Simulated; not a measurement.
Two G0W0 runs on CF/CF (chair multilayer).

The cell holds 8 atoms: 4 C and 4 F. Its edges and angles: a = 2.578 Å, b = 2.578 Å, c = 41.400 Å, α = 90.0°, β = 90.0°, γ = 120.0°. Regions: layer 1 (CF), 4 atoms (2 C and 2 F); layer 2 (CF), 4 atoms (2 C and 2 F). Vacuum lies along c.

```xyz
8
Lattice="2.5775 0.0000 0.0000 -1.2888 2.2322 0.0000 0.0000 0.0000 41.4000" Properties=species:S:1:pos:R:3
C     0.0000    1.4881   18.0142
C     1.2888    0.7441   17.5210
F     0.0000    1.4881   19.3774
F     1.2888    0.7441   16.1574
C     0.0000    1.4881   23.8790
C     1.2888    0.7441   23.3858
F     0.0000    1.4881   25.2426
F     1.2888    0.7441   22.0226
```

The structure was relaxed with PBEsol-D3(BJ). The runs that relaxed it are not among those shown.

The first (start PBEsol, 6×6×1 mesh, 191 empty bands, screening to 50 eV, PAW set soft_1 files; 8 threads of Arm Neoverse V1, shared host) gave, on its mesh: starting gap 2.95 eV, G0W0 gap 6.30 eV, mean of 1 + 4πα/V (set by the cell height) 1.47, 16 s.

The second changes empty bands from 191 to 80 and screening cutoff (eV) from 50.0 to 28. What does it give?

It gave: starting gap 2.95 eV, G0W0 gap 6.68 eV, mean of 1 + 4πα/V (set by the cell height) 1.47, 7.3 s. The G0W0 gap moves by +0.38 eV, +0.00 eV from the start and +0.38 eV from the correction. Σc changes by −0.15 eV at the valence top and +0.23 eV at the conduction bottom, and Σx − Vxc between them by +0.00 eV.

Limits: not at the basis limit; coarse mesh for a sheet.

[Paths, hosts, dates, memory and timing lines, banners, echoed tables and standing remarks are left out of the program output.]

[Logs are printed without paths, hosts, clocks, repeated set-up lines and the standing remarks that a program may print on its own settings, such as how far it seeks lower states.]

[Runs of the session that timed out or met a known fault of the program may be left out.]

[Cells called generated may have been cut or substituted from an entry of the Crystallography Open Database or the Materials Project.]

[Hosts, paths, dates, database ids (printed as entryN), source tags and the programs' standing remarks are cut or masked in the printed files.]
